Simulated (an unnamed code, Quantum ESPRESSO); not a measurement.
# Ta (Im-3m): electron–phonon coupling with Quantum ESPRESSO, part 2 of 5

Each step names its level of theory.

So far. Step 2 (Relaxation): The largest force is now zero by symmetry and the largest stress component 0.0011 GPa. Step 3 (Ground state with pw.x): With these potentials, mesh and smearing the cell is at -0.51 GPa. The relaxed cell has a = 3.316 Å (conventional setting).

### Step 4. Second program, linear response: Fermi–Dirac smearing of 0.1 eV

Level of this step: DFT PBE, scalar-relativistic, plane waves, GBRV ultrasoft pseudopotentials (Quantum ESPRESSO).

ph.x gives each mode's frequency and linewidth; λ of a mode follows from Gaussian double-delta sums over the k mesh, here at four widths.

Contents of ph.in:

```
phonons and couplings
 &inputph
    prefix='x',
    outdir='./tmp',
    tr2_ph=1.0d-15,
    fildyn='x.dyn',
    fildvscf='dvscf',
    ldisp=.true.,
    nq1=3,
    nq2=3,
    nq3=3,
    electron_phonon='simple',
    el_ph_ngauss=0,
    el_ph_sigma=0.00734986,
    el_ph_nsigma=4,
    alpha_mix(1)=0.5,
    amass(1)=180.9479,
 /
```

Launch:

```bash
$ OMP_NUM_THREADS=1 mpirun -n 4 ph.x -nk 4 -in ph.in > ph.x.log
```

Output:

```text
[banner, memory and clock lines left out]
Program PHONON v.7.5

     ./tmp/x.save/

     IMPORTANT: XC functional enforced from input :
     Exchange-correlation= PBE
                           (   1   4   3   4   0   0   0)
     Any further DFT definition will be discarded
     Please, verify this is what you really want

     G-vector sticks info

     negative rho (up, down):  9.877E-02 0.000E+00
     Reading collected, re-writing distributed wavefunctions in ./tmp/

     Dynamical matrices for ( 3, 3, 3)  uniform grid of q-points
     (   4 q-points):
       N         xq(1)         xq(2)         xq(3)
       1   0.000000000   0.000000000   0.000000000
       2   0.288675135   0.288675135   0.000000000
       3   0.577350269   0.288675135   0.288675135
       4  -0.000000000  -0.000000000   0.577350269

     Number and degeneracy of irreps per q-point
       N         xq(1)         xq(2)         xq(3)   N irreps
       1   0.000000000   0.000000000   0.000000000       1
        3
       2   0.288675135   0.288675135   0.000000000       3
     No degeneracy
       3   0.577350269   0.288675135   0.288675135       2
        1   2
       4  -0.000000000  -0.000000000   0.577350269       2
        1   2

     Saving dvscf to file. Distribute only q points, not irreducible representations.

     Calculation of q =    0.0000000   0.0000000   0.0000000

     phonons and couplings

     bravais-lattice index     =            0
     lattice parameter (alat)  =       5.4264  a.u.
     unit-cell volume          =     123.0022 (a.u.)^3
     number of atoms/cell      =            1
     number of atomic types    =            1
     kinetic-energy cut-off    =      45.0000  Ry
     charge density cut-off    =     360.0000  Ry
     convergence threshold     =      1.0E-15
     beta                      =       0.5000
     number of iterations used =            4
     Exchange-correlation= PBE
                           (   1   4   3   4   0   0   0)

     celldm(1)=    5.42640  celldm(2)=    0.00000  celldm(3)=    0.00000
     celldm(4)=    0.00000  celldm(5)=    0.00000  celldm(6)=    0.00000

     crystal axes: (cart. coord. in units of alat)
               a(1) = ( -0.5774  0.5774  0.5774 )
               a(2) = (  0.5774 -0.5774  0.5774 )
               a(3) = (  0.5774  0.5774 -0.5774 )

     reciprocal axes: (cart. coord. in units 2 pi/alat)
               b(1) = ( -0.0000  0.8660  0.8660 )
               b(2) = (  0.8660 -0.0000  0.8660 )
               b(3) = (  0.8660  0.8660  0.0000 )

     Atoms inside the unit cell:

     Cartesian axes

     site n.  atom      mass           positions (alat units)
        1  Ta    180.9479   tau(    1) = (    0.00000    0.00000    0.00000  )

     Computing dynamical matrix for
                    q = (   0.0000000   0.0000000   0.0000000 )

     49 Sym.Ops. (with q -> -q+G )

     G cutoff =  268.5134  (  14243 G-vectors)     FFT grid: ( 36, 36, 36)
     G cutoff =  134.2567  (   5017 G-vectors)  smooth grid: ( 24, 24, 24)

     number of k points=    72  Fermi-Dirac smearing, width (Ry)=  0.0073

     PseudoPot. # 1 for Ta read from file:
     ./pseudo/Ta.upf
     Pseudo is Ultrasoft + core correction, Zval = 13.0
     Using radial grid of  921 points,  7 beta functions with:
                l(1) =   0
                l(2) =   0
                l(3) =   1
                l(4) =   1
                l(5) =   2
                l(6) =   2
                l(7) =   3
     Q(r) pseudized with  6 coefficients,  rinner =    1.300   1.300   1.300
                                                       1.300   1.300   1.300
                                                       1.300

     Mode symmetry, O_h (m-3m)  point group:

     Atomic displacements:
     There are    1 irreducible representations

     Representation     1      3 modes -  To be done

     Alpha used in Ewald sum =   2.8000

     negative rho (up, down):  9.877E-02 0.000E+00

     Representation #   1 modes #   1   2   3

     Self-consistent Calculation

     Pert. #  1: Fermi energy shift (Ry) =     1.8849E-27    -3.1347E-38
     Pert. #  2: Fermi energy shift (Ry) =     6.4623E-27    -1.2539E-37
     Pert. #  3: Fermi energy shift (Ry) =    -6.9336E-27    -4.7020E-38

      thresh= 1.000E-02 alpha_mix =  0.500 |ddv_scf|^2 =  1.375E-06

     Pert. #  1: Fermi energy shift (Ry) =     2.0841E-25     2.9387E-39
     Pert. #  2: Fermi energy shift (Ry) =     5.3853E-26     7.8366E-39
     Pert. #  3: Fermi energy shift (Ry) =     2.8737E-25     3.4285E-39

      thresh= 1.173E-04 alpha_mix =  0.500 |ddv_scf|^2 =  8.878E-08

     Pert. #  1: Fermi energy shift (Ry) =     2.4772E-26     3.5204E-40
     Pert. #  2: Fermi energy shift (Ry) =     4.3082E-27    -1.5306E-40
     Pert. #  3: Fermi energy shift (Ry) =     1.7771E-26    -8.4183E-41

      thresh= 2.980E-05 alpha_mix =  0.500 |ddv_scf|^2 =  2.620E-09

     Pert. #  1: Fermi energy shift (Ry) =     1.7771E-26    -6.1224E-41
     Pert. #  2: Fermi energy shift (Ry) =     6.4623E-27    -5.3571E-41
     Pert. #  3: Fermi energy shift (Ry) =    -1.7872E-26    -5.7397E-41

      thresh= 5.118E-06 alpha_mix =  0.500 |ddv_scf|^2 =  9.138E-12

     Pert. #  1: Fermi energy shift (Ry) =    -1.1848E-26    -8.3704E-43
     Pert. #  2: Fermi energy shift (Ry) =    -2.1541E-27     7.1746E-43
     Pert. #  3: Fermi energy shift (Ry) =     6.3950E-28    -2.6905E-42

      thresh= 3.023E-07 alpha_mix =  0.500 |ddv_scf|^2 =  3.037E-13

     Pert. #  1: Fermi energy shift (Ry) =    -1.4002E-26     1.4349E-42
     Pert. #  2: Fermi energy shift (Ry) =     2.1541E-27    -1.6741E-42
     Pert. #  3: Fermi energy shift (Ry) =    -1.5819E-27     1.3154E-42

      thresh= 5.511E-08 alpha_mix =  0.500 |ddv_scf|^2 =  1.925E-15

     Pert. #  1: Fermi energy shift (Ry) =    -9.1550E-27     0.0000E+00
     Pert. #  2: Fermi energy shift (Ry) =     4.3082E-27     0.0000E+00
     Pert. #  3: Fermi energy shift (Ry) =    -6.7989E-27    -8.9683E-43

      thresh= 4.388E-09 alpha_mix =  0.500 |ddv_scf|^2 =  5.792E-18

     End of self-consistent calculation

     Convergence has been achieved

     Number of q in the star =    1
     List of q in the star:
          1   0.000000000   0.000000000   0.000000000

     Diagonalizing the dynamical matrix

     q = (    0.000000000   0.000000000   0.000000000 )

 **************************************************************************
     freq (    1) =       0.057637 [THz] =       1.922572 [cm-1]
     freq (    2) =       0.057637 [THz] =       1.922572 [cm-1]
     freq (    3) =       0.057637 [THz] =       1.922572 [cm-1]
 **************************************************************************

[...]
number of atoms/cell      =            1
     number of atomic types    =            1
     number of electrons       =        13.00
     number of Kohn-Sham states=           14
     kinetic-energy cutoff     =      45.0000  Ry
     charge density cutoff     =     360.0000  Ry
     Exchange-correlation= PBE
                           (   1   4   3   4   0   0   0)

     celldm(1)=   5.426398  celldm(2)=   0.000000  celldm(3)=   0.000000
     celldm(4)=   0.000000  celldm(5)=   0.000000  celldm(6)=   0.000000

     crystal axes: (cart. coord. in units of alat)
               a(1) = (  -0.577350   0.577350   0.577350 )
               a(2) = (   0.577350  -0.577350   0.577350 )
               a(3) = (   0.577350   0.577350  -0.577350 )

     reciprocal axes: (cart. coord. in units 2 pi/alat)
               b(1) = ( -0.000000  0.866025  0.866025 )
               b(2) = (  0.866025 -0.000000  0.866025 )
               b(3) = (  0.866025  0.866025  0.000000 )

     PseudoPot. # 1 for Ta read from file:
     ./pseudo/Ta.upf
     Pseudo is Ultrasoft + core correction, Zval = 13.0
     Using radial grid of  921 points,  7 beta functions with:
[...]
l(7) =   3
     Q(r) pseudized with  6 coefficients,  rinner =    1.300   1.300   1.300
                                                       1.300   1.300   1.300
                                                       1.300

     atomic species   valence    mass     pseudopotential
     Ta               13.00   180.94790     Ta( 1.00)

     48 Sym. Ops., with inversion, found

   Cartesian axes

     site n.     atom                  positions (alat units)
         1        Ta     tau(   1) = (   0.0000000   0.0000000   0.0000000  )

     number of k points=   588  Fermi-Dirac smearing, width (Ry)=  0.0073

     Number of k-points >= 100: set verbosity='high' to print them.

     Dense  grid:    14243 G-vectors     FFT dimensions: (  36,  36,  36)

     Smooth grid:     5017 G-vectors     FFT dimensions: (  24,  24,  24)

     The potential is recalculated from file :
     ./tmp/_ph0/x.q_4/x.save/charge-density

     negative rho (up, down):  9.877E-02 0.000E+00
     Starting wfcs are   13 atomic +    1 random wfcs

     Band Structure Calculation
     Davidson diagonalization with overlap

     ethr =  7.69E-11,  avg # of iterations = 11.4

     End of band structure calculation

     Number of k-points >= 100: set verbosity='high' to print the bands.

     the Fermi energy is    18.3759 ev

     Writing config to output data dir ./tmp/_ph0/x.q_4/x.save/ :
     XML data file

     phonons and couplings

     bravais-lattice index     =            0
     lattice parameter (alat)  =       5.4264  a.u.
     unit-cell volume          =     123.0022 (a.u.)^3
     number of atoms/cell      =            1
     number of atomic types    =            1
     kinetic-energy cut-off    =      45.0000  Ry
     charge density cut-off    =     360.0000  Ry
     convergence threshold     =      1.0E-15
     beta                      =       0.5000
     number of iterations used =            4
     Exchange-correlation= PBE
                           (   1   4   3   4   0   0   0)

     celldm(1)=    5.42640  celldm(2)=    0.00000  celldm(3)=    0.00000
     celldm(4)=    0.00000  celldm(5)=    0.00000  celldm(6)=    0.00000

     crystal axes: (cart. coord. in units of alat)
               a(1) = ( -0.5774  0.5774  0.5774 )
               a(2) = (  0.5774 -0.5774  0.5774 )
               a(3) = (  0.5774  0.5774 -0.5774 )

     reciprocal axes: (cart. coord. in units 2 pi/alat)
               b(1) = ( -0.0000  0.8660  0.8660 )
               b(2) = (  0.8660 -0.0000  0.8660 )
               b(3) = (  0.8660  0.8660  0.0000 )

     Atoms inside the unit cell:

     Cartesian axes

     site n.  atom      mass           positions (alat units)
        1  Ta    180.9479   tau(    1) = (    0.00000    0.00000    0.00000  )

     Computing dynamical matrix for
                    q = (  -0.0000000  -0.0000000   0.5773503 )

      8 Sym.Ops. (no q -> -q+G )

     G cutoff =  268.5134  (  14243 G-vectors)     FFT grid: ( 36, 36, 36)
     G cutoff =  134.2567  (   5017 G-vectors)  smooth grid: ( 24, 24, 24)

     number of k points=   588  Fermi-Dirac smearing, width (Ry)=  0.0073

     PseudoPot. # 1 for Ta read from file:
     ./pseudo/Ta.upf
     Pseudo is Ultrasoft + core correction, Zval = 13.0
     Using radial grid of  921 points,  7 beta functions with:
                l(1) =   0
                l(2) =   0
                l(3) =   1
                l(4) =   1
                l(5) =   2
                l(6) =   2
                l(7) =   3
     Q(r) pseudized with  6 coefficients,  rinner =    1.300   1.300   1.300
                                                       1.300   1.300   1.300
                                                       1.300

     Mode symmetry, C_4v (4mm)  point group:

     Atomic displacements:
     There are    2 irreducible representations

     Representation     1      1 modes -  To be done

     Representation     2      2 modes -  To be done

     Alpha used in Ewald sum =   2.8000

     negative rho (up, down):  9.877E-02 0.000E+00

     Representation #   1 mode #   1

     Self-consistent Calculation

[...]
End of self-consistent calculation

     Convergence has been achieved

     Representation #   2 modes #   2   3

     Self-consistent Calculation

      thresh= 1.000E-02 alpha_mix =  0.500 |ddv_scf|^2 =  1.508E-05

      thresh= 3.883E-04 alpha_mix =  0.500 |ddv_scf|^2 =  1.337E-07

      thresh= 3.656E-05 alpha_mix =  0.500 |ddv_scf|^2 =  1.579E-08

      thresh= 1.257E-05 alpha_mix =  0.500 |ddv_scf|^2 =  1.284E-10

      thresh= 1.133E-06 alpha_mix =  0.500 |ddv_scf|^2 =  1.914E-12

      thresh= 1.383E-07 alpha_mix =  0.500 |ddv_scf|^2 =  7.301E-14

      thresh= 2.702E-08 alpha_mix =  0.500 |ddv_scf|^2 =  4.504E-15

      thresh= 6.711E-09 alpha_mix =  0.500 |ddv_scf|^2 =  3.458E-17

     End of self-consistent calculation

     Convergence has been achieved

     Number of q in the star =    6
     List of q in the star:
          1   0.000000000   0.000000000   0.577350269
          2   0.577350269  -0.000000000   0.000000000
          3  -0.577350269   0.000000000  -0.000000000
          4  -0.000000000   0.577350269  -0.000000000
          5   0.000000000  -0.577350269   0.000000000
          6  -0.000000000  -0.000000000  -0.577350269

     Diagonalizing the dynamical matrix

     q = (   -0.000000000  -0.000000000   0.577350269 )

 **************************************************************************
     freq (    1) =       4.120481 [THz] =     137.444459 [cm-1]
     freq (    2) =       4.233270 [THz] =     141.206692 [cm-1]
     freq (    3) =       4.233270 [THz] =     141.206692 [cm-1]
 **************************************************************************

     Mode symmetry, C_4v (4mm)  point group:

     freq (   1-   1) =        137.4  [cm-1]   --> A_1  G_1 D_1
     freq (   2-   3) =        141.2  [cm-1]   --> E    G_5 D_5

     Gaussian Broadening:   0.007 Ry, ngauss=   0
     DOS = 13.935629 states/spin/Ry/Unit Cell at Ef= 18.347173 eV
     double delta at Ef =545.778445
[...]
Gaussian Broadening:   0.015 Ry, ngauss=   0
     DOS = 11.062241 states/spin/Ry/Unit Cell at Ef= 18.367884 eV
     double delta at Ef =290.913259
[...]
lambda(    2)=  0.2378   gamma=   45.01 GHz
     lambda(    3)=  0.2378   gamma=   45.01 GHz

     Gaussian Broadening:   0.022 Ry, ngauss=   0
     DOS = 10.020498 states/spin/Ry/Unit Cell at Ef= 18.387612 eV
     double delta at Ef =214.695389
     lambda(    1)=  0.4281   gamma=   69.56 GHz
     lambda(    2)=  0.2230   gamma=   38.24 GHz
     lambda(    3)=  0.2230   gamma=   38.24 GHz

     Gaussian Broadening:   0.029 Ry, ngauss=   0
     DOS =  9.298026 states/spin/Ry/Unit Cell at Ef= 18.406280 eV
     double delta at Ef =174.839203
     lambda(    1)=  0.3782   gamma=   57.02 GHz
     lambda(    2)=  0.2018   gamma=   32.11 GHz
     lambda(    3)=  0.2018   gamma=   32.11 GHz
```

Hardware: 4 MPI ranks of Arm Neoverse V1, shared host.

This step gave:

| Property | Result |
| --- | --- |
| highest frequency, solved or plainly interpolated | 141.2 cm⁻¹ |
| omega log against width | 13.15, 13.29, 13.42, 13.42 meV, at widths 0.1 to 0.4 eV |

As ph.x prints them, no sum rule imposed; at the zone centre the sum is no linewidth. Double-delta sums:

```csv
q1,q2,q3,star,mode,omega (meV),"lambda_q, sigma 0.1 eV","lambda_q, sigma 0.2 eV","lambda_q, sigma 0.3 eV","lambda_q, sigma 0.4 eV",half width at sigma 0.2 (meV)
0,0,0,1,1,0.2384,0,0,0,0,0
0,0,0,1,2,0.2384,0,0,0,0,0
0,0,0,1,3,0.2384,0,0,0,0,0
0,0,0.3333,12,1,9.52,0.3552,0.3291,0.3006,0.2901,0.07618
0,0,0.3333,12,2,13.12,0.2313,0.142,0.1257,0.1247,0.06241
0,0,0.3333,12,3,15.44,0.6026,0.4513,0.4349,0.4091,0.2749
0,0.3333,0.3333,8,1,10.25,1.317,1.007,0.7518,0.6367,0.2702
0,0.3333,0.3333,8,2,15.68,0.4264,0.4036,0.3395,0.2938,0.2536
0,0.3333,0.3333,8,3,15.68,0.4264,0.4036,0.3395,0.2938,0.2536
0.3333,0.3333,-0.3333,6,1,17.04,0.6701,0.5214,0.4281,0.3782,0.3868
0.3333,0.3333,-0.3333,6,2,17.51,0.1731,0.2378,0.223,0.2018,0.1861
0.3333,0.3333,-0.3333,6,3,17.51,0.1731,0.2378,0.223,0.2018,0.1861
```

Mean over the q mesh without its centre; few wavevectors enter, so none of the widths can be taken as converged. Coupling constant λ, lambda against Gaussian width:

```csv
Gaussian width (eV),"coupling constant λ, lambda"
0.100,1.45
0.200,1.21
0.300,1.04
0.400,0.937
```

λ runs from 1.45 at 0.1 eV to 0.937 at 0.4 eV.

(Part 2 of 5 ends here.)

[Logs are printed without paths, hosts, clocks, repeated set-up lines and the standing remarks that a program may print on its own settings, such as how far it seeks lower states.]

[Hosts, paths, dates, database ids (printed as entryN), source tags and the programs' standing remarks are cut or masked in the printed files.]
